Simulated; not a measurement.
# Magnetic state of 1 ML Fe on W(001), 1 substrate layers from several starts

Aim: find out whether 1 ML Fe on W(001), 1 substrate layers carries moments, and which collinear order costs least.

Calculated with an electronic-structure code; LDA; plane-wave spin-polarised DFT, collinear, PAW, relaxation of atoms; PAW set soft_1.

## (1) Set-up

The cell holds 2 atoms: 1 W and 1 Fe. Cell: a = 3.165 Å, b = 3.165 Å, c = 15.382 Å, α = 90.0°, β = 90.0°, γ = 90.0°. pseudomorphic film on the measured substrate lattice, hard-sphere layer spacings, unrelaxed, 14 A of vacuum. Vacuum lies along c.

## (2) Coarse relaxation

The atoms that the input leaves free are moved downhill until their forces fall under the threshold; the cell stays fixed.

input.yaml

```yaml
crystal:
  lattice:
    - [3.16469, 0.0, 0.0]
    - [0.0, 3.16469, 0.0]
    - [0.0, 0.0, 15.382431]
  atoms:
    - { symbol: W, position: [0.0, 0.0, 0.455065] }
    - { symbol: Fe, position: [0.5, 0.5, 0.544935], spin: 2.8 }
magnetization:
  spin_polarized: true
kpoints:
  mp_grid: { grid: [8, 8, 1] }
hamiltonian:
  xc: lda
  pseudopotentials: { kind: paw, paw: { folder: soft_1 }, xc_functional: pbe }
scf:
  occupations: { method: fermi_dirac, width: 0.1 }
  lower_state_search: "off"
relax:
  adjacent_minimum: "off"
  f_tol: 0.05
  max_steps: 40
```

The run is started by

```
dft run input.yaml --threads 4 --pin off --max-ram 8192MiB --backend cpu --events-out ev --progress --plain --runs-dir out
```

Numbers of over 12 decimals in the logs are rounded to 6 here.

Log:

```text
Engine: dft, aarch64-unknown-linux-gnu
Pseudopotentials: kind: paw
Pseudopotential: W, paw, valence charge 14, recommended cutoff 420 eV (normal), soft_1/W.paw
Pseudopotential: Fe, paw, valence charge 16, recommended cutoff 420 eV (normal), soft_1/Fe.paw
Functional definition: SPW92
  exchange = slater_x
  correlation = pw_c
Crystal: 2 atoms, lattice volume = 154.059 Å³
Basis set: ecut = 420 eV, 3027 PW (Γ)
Bands: 21, of which v1, the nominal top of the filled ones, is band 15 counted from 1 (14 counted from 0)
Symmetry: 8 space group operations
Space group: P4mm (ITA 99), of the structure as read, at distance tolerance 5.4e-5 Å
Magnetic group: BNS 99.163 (UNI 823), of the structure as read, at distance tolerance 5.4e-5 Å
k-points: 15 of 64
Non-local potential: W, projectors of the file, l = 0: 3, l = 1: 2, l = 2: 2, l = 3: 1
Non-local potential: Fe, projectors of the file, l = 0: 3, l = 1: 2, l = 2: 3, l = 3: 1
PAW form: soft (Blöchl's): semilocal exchange-correlation on the pseudo side does not see the compensation charge
PAW frozen core: W, regenerated for the run's functional, and the local potential with it (the file was generated under x = pbe(κ = 0.804, μ = 0.219515), c = pbe(β = 0.066725))
PAW frozen core: Fe, regenerated for the run's functional, and the local potential with it (the file was generated under x = pbe(κ = 0.804, μ = 0.219515), c = pbe(β = 0.066725))
PAW one-centre angular grid: W, 590 points (default); XC on 64 Gauss nodes
PAW one-centre angular grid: Fe, 590 points (default); XC on 64 Gauss nodes
Initial density: superposition of atomic densities (neutral atoms: chi_scale 0, normalization atom)
Starting moments: Σ|m| = 2.8 μB on 1 of 2 sites
Initial wavefunctions: pseudopotential atomic-orbital guess
Functional: x = slater, c = lda
SCF iter   1: F=—  HF=-14547.857992 eV  |F-HF|=—  |Δ(HF+E_count)|=         —  Δρ=9.22e-2 (↑2.34e-2 ↓9.22e-2)  dr2=4.13e1  dr2_m=2.30e0  M=1.547 μB ∫|m|=1.648 μB  β_m=0.30  ethr=3.10e-3  ⟨swp⟩=7.2  Hψ=3275  notcnv=0
preconditioner: auto → LDOS  [metal: Δε(μ)=0.034 eV  Ē_g=4.945 eV  σ=0.100 eV  W_gap=0.08  n_scr=22 (ndim 8)  ℏωp=11.2 eV  f_vac=0.639  D(μ)=3.49/eV (n_scr^D=12)]
spin=Collinear: LDOS preconditioning applied to the charge; magnetization (m = ρ↑ − ρ↓) channel mixes plain (no charge-response kernel on spin).
SCF iter   2: F=—  HF=-14546.203544 eV  |F-HF|=—  |Δ(HF+E_count)|=    1.65e0  Δρ=5.22e-2 (↑1.91e-2 ↓5.22e-2)  dr2=1.78e1  dr2_m=5.79e-1  M=1.701 μB ∫|m|=1.868 μB  β_m=0.30  ethr=3.10e-3  ⟨swp⟩=2.4  Hψ=1240  notcnv=0
SCF iter   3: F=—  HF=-14545.330587 eV  |F-HF|=—  |Δ(HF+E_count)|=   8.73e-1  Δρ=2.71e-2 (↑1.07e-2 ↓2.71e-2)  dr2=2.99e0  dr2_m=2.39e-1  M=2.440 μB ∫|m|=2.792 μB  β_m=1.00  ethr=3.10e-3  ⟨swp⟩=3.9  Hψ=1278  notcnv=0
SCF iter   4: F=—  HF=-14545.240007 eV  |F-HF|=—  |Δ(HF+E_count)|=   9.06e-2  Δρ=6.61e-3 (↑4.37e-3 ↓6.61e-3)  dr2=2.07e-1  dr2_m=1.96e-2  M=2.230 μB ∫|m|=2.741 μB  β_m=0.30  ethr=3.10e-3  ⟨swp⟩=2.2  Hψ=1040  notcnv=0
SCF iter   5: F=—  HF=-14545.268187 eV  |F-HF|=—  |Δ(HF+E_count)|=   2.82e-2  Δρ=4.13e-3 (↑1.60e-3 ↓4.13e-3)  dr2=9.41e-2  dr2_m=5.88e-3  M=2.345 μB ∫|m|=2.893 μB  β_m=1.00  ethr=6.91e-4  ⟨swp⟩=2.3  Hψ=918  notcnv=0
SCF iter   6: F=—  HF=-14545.286314 eV  |F-HF|=—  |Δ(HF+E_count)|=   1.81e-2  Δρ=4.82e-3 (↑1.39e-3 ↓4.82e-3)  dr2=1.47e-1  dr2_m=4.67e-3  M=2.362 μB ∫|m|=2.989 μB  β_m=1.00  ethr=3.14e-4  ⟨swp⟩=1.5  Hψ=653  notcnv=0
SCF iter   7: F=—  HF=-14545.290509 eV  |F-HF|=—  |Δ(HF+E_count)|=   4.20e-3  Δρ=1.26e-3 (↑1.26e-3 ↓1.25e-3)  dr2=1.89e-2  dr2_m=1.64e-4  M=2.329 μB ∫|m|=2.997 μB  β_m=0.30  ethr=3.14e-4  ⟨swp⟩=1.4  Hψ=651  notcnv=0
SCF iter   8: F=—  HF=-14545.299827 eV  |F-HF|=—  |Δ(HF+E_count)|=   9.32e-3  Δρ=4.62e-4 (↑4.62e-4 ↓4.36e-4)  dr2=8.63e-4  dr2_m=1.72e-4  M=2.318 μB ∫|m|=2.993 μB  β_m=0.30  ethr=6.31e-5  ⟨swp⟩=1.1  Hψ=691  notcnv=0
Mixer restart at iter 8: flushing history
[...]
iter 15 did not close the SCF: its close was put off for an unfilled level that stood over its bar (scf_convergence_deferred on its scf_iter line)
SCF iter  15: F=-14545.310576 eV  HF=-14545.310575 eV  |F-HF|=2.81e-7  |Δ(HF+E_count)|=   2.19e-6  Δρ=3.38e-5 (↑2.44e-5 ↓3.38e-5)  dr2=8.34e-7  dr2_m=1.02e-6  M=2.348 μB ∫|m|=3.088 μB  β_m=0.92  ethr=3.03e-9  ⟨swp⟩=1.1  Hψ=1637  notcnv=0
iter 16 did not close the SCF: its close was put off for an unfilled level that stood over its bar (scf_convergence_deferred on its scf_iter line)
SCF iter  16: F=-14545.310577 eV  HF=-14545.310577 eV  |F-HF|=1.36e-7  |Δ(HF+E_count)|=   1.53e-6  Δρ=1.19e-5 (↑1.19e-5 ↓1.12e-5)  dr2=1.19e-7  dr2_m=1.53e-7  M=2.346 μB ∫|m|=3.089 μB  β_m=0.94  ethr=2.78e-9  ⟨swp⟩=1.0  Hψ=1628  notcnv=0
iter 17 did not close the SCF: its close was put off for an unfilled level that stood over its bar (scf_convergence_deferred on its scf_iter line)
SCF iter  17: F=-14545.310577 eV  HF=-14545.310577 eV  |F-HF|=1.48e-7  |Δ(HF+E_count)|=   4.93e-7  Δρ=7.21e-6 (↑3.42e-6 ↓7.21e-6)  dr2=1.70e-7  dr2_m=1.62e-8  M=2.344 μB ∫|m|=3.089 μB  β_m=0.92  ethr=3.98e-10  ⟨swp⟩=1.0  Hψ=1919  notcnv=0
iter 18 did not close the SCF: its close was put off for an unfilled level that stood over its bar (scf_convergence_deferred on its scf_iter line)
SCF iter  18: F=-14545.310577 eV  HF=-14545.310577 eV  |F-HF|=7.87e-8  |Δ(HF+E_count)|=   3.60e-8  Δρ=4.10e-6 (↑2.80e-6 ↓4.10e-6)  dr2=8.07e-8  dr2_m=1.77e-9  M=2.344 μB ∫|m|=3.090 μB  β_m=0.73  ethr=3.98e-10  ⟨swp⟩=1.0  Hψ=1423  notcnv=0
SCF iter  19: F=-14545.310577 eV  HF=-14545.310577 eV  |F-HF|=1.68e-9  |Δ(HF+E_count)|=   1.61e-9  Δρ=7.26e-7 (↑7.26e-7 ↓6.97e-7)  dr2=3.19e-9  dr2_m=5.10e-11  M=2.344 μB ∫|m|=3.090 μB  ethr=2.69e-10  ⟨swp⟩=1.0  Hψ=1382  notcnv=0
SCF 1 converged in 19 iterations: F = -14545.310577 eV  dr2 = 3.19e-9
[...]
relax step   1: F+E_penalty+E_count = -14545.31057728 eV  Δ(F+E_penalty+E_count) = +0.000e0 eV  max|allowed force component| = 2.565e0 eV/Å  Δτ_max = 0.0000 Å  (19 SCF iters, dr2 threshold 6.25e-5 eV, accepted)
[...]
relax step   2: F+E_penalty+E_count = -14546.11619307 eV  Δ(F+E_penalty+E_count) = -8.056e-1 eV  max|allowed force component| = 7.215e-1 eV/Å  Δτ_max = 0.1950 Å  (10 SCF iters, dr2 threshold 1.00e-4 eV, accepted)
[...]
relax step   4: F+E_penalty+E_count = -14546.15324970 eV  Δ(F+E_penalty+E_count) = -1.191e-3 eV  max|allowed force component| = 7.080e-2 eV/Å  Δτ_max = 0.0069 Å  (17 SCF iters, accepted)
[...]
relax step   6: F+E_penalty+E_count = -14546.15369423 eV  Δ(F+E_penalty+E_count) = -4.445e-4 eV  max|allowed force component| = 2.606e-2 eV/Å  Δτ_max = 0.0097 Å  (22 SCF iters, accepted)
No search for a lower state was made along the close's negative reading: the deck asks for none (scf.lower_state_search: off) (following: asked_to_warn; scf.lower_state_search in the input reference).
SCF converged after 22 iterations
Magnetization: 0.0003 μB (15.0002 up, 14.9998 down)
Absolute magnetization: 0.0003 μB (∫|ρ↑−ρ↓|, with the PAW one-centre terms)
Spin contamination: 0.0000 ħ² per cell (⟨S²⟩ above its minimum at these occupations)
Per-site moments (μB) at R_I (Å): [(1.9451019641343625e-6, 0.985734), (0.000258126, 0.985734)]
Free energy (F): -14546.153694 eV
Harris-Foulkes:  -14546.153694 eV  (|F-HF|=1.09e-10)
Internal energy: -14546.023435 eV  (E = F + TS)
E sigma→0 (E₀):  -14546.088565 eV
Entropy (-TS):   -0.130259 eV (-65.130 meV/atom)
Fermi energy:    -0.148938 eV
--- Per-component energies (eV) ---
  E_band       = -903.984899
  E_kinetic    = 751.286352
  E_local      = -18657.570097  (includes V_loc(G=0)·N_el)
  E_nonlocal   = 276.553751
  E_hartree    = 8794.843503
  E_xc         = -370.980187
  E_vxc        = -367.145123  (∫ρ·V_xc dr)
  E_paw        = -9647.520077  (= ΣΔE_a)
  E_vpaw       = -496.796965  (= ΣTr[D̂ρ^β])
  E_aug_tail   = -0.000764  (compensation charges beyond the density's cutoff)
  E_ewald      = 4306.679298
  E_core_change = 0.684786  (= ΣΔE_core)
  E_smearing   = -0.130259  (= −TS)
  E_closure    = -0.000000  (closes the sum)
  Σ components = -14546.153694   (vs F -14546.153694, Δ=0.00e0)
--- Forces (eV/Å), atoms counted from 1 ---
  atom   1  W      0.00000000     0.00000000    -0.02607354
  atom   2  Fe    -0.00000000     0.00000000     0.02604536
  max |Σ_I F_I| component: 2.82e-5 eV/Å
--- Relaxed structure (6 steps of the walk, 5 accepted, 0 SCFs on fresh bases) ---
  F+E_penalty+E_count = -14546.15369423 eV   max|allowed force component| = 2.606e-2 eV/Å
  atoms:
    - { symbol: W, position: [0, 0.0, 0.472750] }
    - { symbol: Fe, position: [0.5, 0.5, 0.527250] }
```

Elapsed: 26 s, on 4 threads of Arm Neoverse V1, shared host; peak memory 0.34 GiB.

Relaxation path:

```
step  energy less that of the first step (eV)  largest force component (eV/Å)
   1                                   0.0000                          2.5654
   2                                  -0.8056                          0.7215
   3                                  -0.8415                          0.0764
   4                                  -0.8427                          0.0708
   5                                  -0.7892                          0.5457
   6                                  -0.8431                          0.0261
```

Relaxation step 5 was tried and not accepted.

Forces are held to the 8 operations that the run works with; a distortion that breaks them can't arise in this run.

The atoms that moved most (Å):

```
atom     dx     dy      dz  length
  W1  0.000  0.000   0.272   0.272
 Fe2  0.000  0.000  -0.272   0.272
```

The relaxed structure:

```xyz
2
Lattice="3.1647 0.0000 0.0000 0.0000 3.1647 0.0000 0.0000 0.0000 15.3824" Properties=species:S:1:pos:R:3
W     0.0000    0.0000    7.2720
Fe    1.5823    1.5823    8.1104
```

The relaxation ends 422 meV an atom lower, with a largest force component of 0.026 eV/Å.

## (3) Relaxing the structure

The relaxation goes on from the geometry reached so far.

input.yaml, the sections that differ from step 2:

```yaml
crystal:
  lattice:
    - [3.16469, 0.0, 0.0]
    - [0.0, 3.16469, 0.0]
    - [0.0, 0.0, 15.382431]
  atoms:
    - { symbol: W, position: [0.0, 0.0, 0.47274964] }
    - { symbol: Fe, position: [0.5, 0.5, 0.52725036], spin: 2.8 }
kpoints:
  mp_grid: { grid: [12, 12, 1] }
relax:
  adjacent_minimum: "off"
  f_tol: 0.01
  max_steps: 60
# magnetization, hamiltonian, scf: as in step 2
```

Log:

```text
[...]
Crystal: 2 atoms, lattice volume = 154.059 Å³
Basis set: ecut = 420 eV, 3027 PW (Γ)
Bands: 21, of which v1, the nominal top of the filled ones, is band 15 counted from 1 (14 counted from 0)
Symmetry: 8 space group operations
[...]
k-points: 28 of 144
[...]
Starting moments: Σ|m| = 2.8 μB on 1 of 2 sites
[...]
SCF iter   1: F=—  HF=-14548.544985 eV  |F-HF|=—  |Δ(HF+E_count)|=         —  Δρ=9.50e-2 (↑2.42e-2 ↓9.50e-2)  dr2=2.76e1  dr2_m=3.50e0  M=1.090 μB ∫|m|=1.230 μB  β_m=0.30  ethr=3.10e-3  ⟨swp⟩=7.7  Hψ=6549  notcnv=0
[...]
SCF iter  22: F=-14546.155769 eV  HF=-14546.155769 eV  |F-HF|=6.38e-10  |Δ(HF+E_count)|=   1.03e-7  Δρ=9.04e-7 (↑6.69e-7 ↓9.04e-7)  dr2=2.16e-9  dr2_m=1.62e-10  M=0.208 μB ∫|m|=0.230 μB  ethr=1.49e-9  ⟨swp⟩=2.8  Hψ=4331  notcnv=0
SCF 1 converged in 22 iterations: F = -14546.155769 eV  dr2 = 2.16e-9
[...]
relax step   1: F+E_penalty+E_count = -14546.15576895 eV  Δ(F+E_penalty+E_count) = +0.000e0 eV  max|allowed force component| = 1.451e-2 eV/Å  Δτ_max = 0.0000 Å  (22 SCF iters, dr2 threshold 2.50e-6 eV, accepted)
[...]
SCF 2 converged in 15 iterations: F = -14546.155791 eV  dr2 = 8.69e-10
relax step   2: F+E_penalty+E_count = -14546.15579074 eV  Δ(F+E_penalty+E_count) = -2.179e-5 eV  max|allowed force component| = 9.010e-3 eV/Å  Δτ_max = 0.0009 Å  (15 SCF iters, accepted)
SCF converged after 15 iterations
Magnetization: 0.1694 μB (15.0847 up, 14.9153 down)
Absolute magnetization: 0.1880 μB (∫|ρ↑−ρ↓|, with the PAW one-centre terms)
[...]
Per-site moments (μB) at R_I (Å): [(0.00155058, 0.985467), (0.143063, 0.985467)]
Free energy (F): -14546.155791 eV
[...]
Internal energy: -14546.028603 eV  (E = F + TS)
E sigma→0 (E₀):  -14546.092197 eV
Entropy (-TS):   -0.127187 eV (-63.594 meV/atom)
Fermi energy:    -0.155630 eV
[...]
--- Forces (eV/Å), atoms counted from 1 ---
  atom   1  W      0.00000000     0.00000000     0.00901071
  atom   2  Fe    -0.00000000     0.00000000    -0.00900976
  max |Σ_I F_I| component: 9.43e-7 eV/Å
--- Relaxed structure (2 steps of the walk, 2 accepted, 0 SCFs on fresh bases) ---
  F+E_penalty+E_count = -14546.15579074 eV   max|allowed force component| = 9.010e-3 eV/Å
  atoms:
    - { symbol: W, position: [0, 0.0, 0.472810] }
    - { symbol: Fe, position: [0.5, 0.5, 0.527190] }
```

It took 19 s on 4 threads; peak memory 0.44 GiB.

Hardly anything moved in the relaxation; the energy changed by under 0.2 meV an atom.

## (4) Start 1: ferro +

The first start has every moment pointing the same way.

input.yaml, the sections that differ from step 3:

```yaml
crystal:
  lattice:
    - [3.16469, 0.0, 0.0]
    - [0.0, 3.16469, 0.0]
    - [0.0, 0.0, 15.382431]
  atoms:
    - { symbol: W, position: [0.0, 0.0, 0.47280972] }
    - { symbol: Fe, position: [0.5, 0.5, 0.52719028], spin: 2.8 }
checkpoint:
  write: ground.run
  compress: false
  write_wavefunctions: false
  write_every: 100000
# magnetization, kpoints, hamiltonian, scf: as in step 3
# relax: removed
```

Log:

```text
[...]
Crystal: 2 atoms, lattice volume = 154.059 Å³
Basis set: ecut = 420 eV, 3027 PW (Γ)
Bands: 21, of which v1, the nominal top of the filled ones, is band 15 counted from 1 (14 counted from 0)
Symmetry: 8 space group operations
[...]
k-points: 28 of 144
[...]
Starting moments: Σ|m| = 2.8 μB on 1 of 2 sites
[...]
SCF iter   1: F=—  HF=-14548.543855 eV  |F-HF|=—  |Δ(HF+E_count)|=         —  Δρ=9.50e-2 (↑2.42e-2 ↓9.50e-2)  dr2=2.76e1  dr2_m=3.51e0  M=1.088 μB ∫|m|=1.230 μB  β_m=0.30  ethr=3.10e-3  ⟨swp⟩=7.6  Hψ=6529  notcnv=0
[...]
SCF iter  23: F=-14546.155791 eV  HF=-14546.155791 eV  |F-HF|=8.37e-11  |Δ(HF+E_count)|=   4.89e-9  Δρ=2.48e-7 (↑2.48e-7 ↓2.32e-7)  dr2=4.41e-10  dr2_m=3.18e-11  M=0.170 μB ∫|m|=0.188 μB  ethr=1.23e-11  ⟨swp⟩=1.0  Hψ=4103  notcnv=0
SCF 1 converged in 23 iterations: F = -14546.155791 eV  dr2 = 4.41e-10
[...]
SCF converged after 23 iterations
Magnetization: 0.1698 μB (15.0849 up, 14.9151 down)
Absolute magnetization: 0.1885 μB (∫|ρ↑−ρ↓|, with the PAW one-centre terms)
[...]
Per-site moments (μB) at R_I (Å): [(0.00157466, 0.985467), (0.143438, 0.985467)]
Free energy (F): -14546.155791 eV
[...]
Internal energy: -14546.028607 eV  (E = F + TS)
E sigma→0 (E₀):  -14546.092199 eV
Entropy (-TS):   -0.127183 eV (-63.592 meV/atom)
Fermi energy:    -0.155653 eV
[...]
```

It took 10 s on 4 threads; peak memory 0.41 GiB.

Site moment by atom:

```
atom  site moment (μB)
  W1             0.002
 Fe2             0.143
```

The run ends non-magnetic by the rule used here (no moment over 0.15 μB; the largest is 0.143).

(Continued in part 2 of 2.)

[Logs and program files are shortened in this print: banners, set-up blocks, solver, clock and traceback lines can be left out without a mark of their own.]

[Logs are printed without paths, hosts, clocks, repeated set-up lines and the standing remarks that a program may print on its own settings, such as how far it seeks lower states.]

[Hosts, paths, dates, database ids (printed as entryN), source tags and the programs' standing remarks are cut or masked in the printed files.]

[Where a cell is said to come from a database of computed structures, the database is the Materials Project.]
